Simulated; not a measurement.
Records of electronic-structure calculations.

**Simulated STM of 1T-TiO2 on Ti(0001)**

The cell holds 7 atoms: 5 Ti and 2 O. Its edges and angles: a = 2.990 Å, b = 2.990 Å, c = 28.788 Å, α = 90.0°, β = 90.0°, γ = 120.0°. Vacuum lies along c.

* method: plane-wave DFT, PBE-D3(BJ), built-in PAW; Tersoff-Hamann images (and 3 further levels or steps)
* program: unnamed code
* settings of one run: cutoff 420 eV, 24×24×1 k-mesh, Fermi-Dirac occupations, smearing width 0.05 eV, surface 1T-TiO2 on Ti(0001), biases (-0.2, -0.7, -1.5, 0.2, 0.7, 1.5) V, heights (3, 5) Å, PAW set soft 2
* cost: 6 runs, 2.4 min in all on 4 threads of Arm Neoverse V1, shared host (the runs of this entry)
* notes: This run has no spin polarisation, although Ti can carry a moment. The program’s warnings: published levels not confirmed and xc potential rough in thin density. The metal is strained in the plane to fit the layer, and one registry was run.
* work function: 5.26 eV
* filled states, sample bias -0.2 V, setpoint the mean density at 3 Å: corrugation 0.22 Å, highest over O
* filled states, sample bias -0.2 V, setpoint the mean density at 5 Å: corrugation 0.089 Å, highest over O
* filled states, sample bias -0.7 V, setpoint the mean density at 3 Å: corrugation 0.21 Å, highest over O
* filled states, sample bias -0.7 V, setpoint the mean density at 5 Å: corrugation 0.079 Å, highest over O
* filled states, sample bias -1.5 V, setpoint the mean density at 3 Å: corrugation 0.21 Å, highest over O
* filled states, sample bias -1.5 V, setpoint the mean density at 5 Å: corrugation 0.079 Å, highest over O
* empty states, sample bias +0.2 V, setpoint the mean density at 3 Å: corrugation 0.10 Å, highest over Ti
* empty states, sample bias +0.2 V, setpoint the mean density at 5 Å: corrugation 0.0068 Å, too flat to name a site
* empty states, sample bias +0.7 V, setpoint the mean density at 3 Å: corrugation 0.14 Å, highest over Ti
* empty states, sample bias +0.7 V, setpoint the mean density at 5 Å: corrugation 0.012 Å, highest over Ti
* empty states, sample bias +1.5 V, setpoint the mean density at 3 Å: corrugation 0.23 Å, highest over O
* empty states, sample bias +1.5 V, setpoint the mean density at 5 Å: corrugation 0.030 Å, highest over O

The bright spots lie over O in the filled states and over Ti or, by bias and height, over O in the empty states, with corrugations from 0.0068 to 0.23 Å. Between 3 and 5 Å the density falls as exp(−2κz) with κ from 1.19 to 1.44 Å⁻¹, so the current drops by a factor of 11 to 18 per ångström.

[Hosts, paths, dates, database ids (printed as entryN), source tags and the programs' standing remarks are cut or masked in the printed files.]
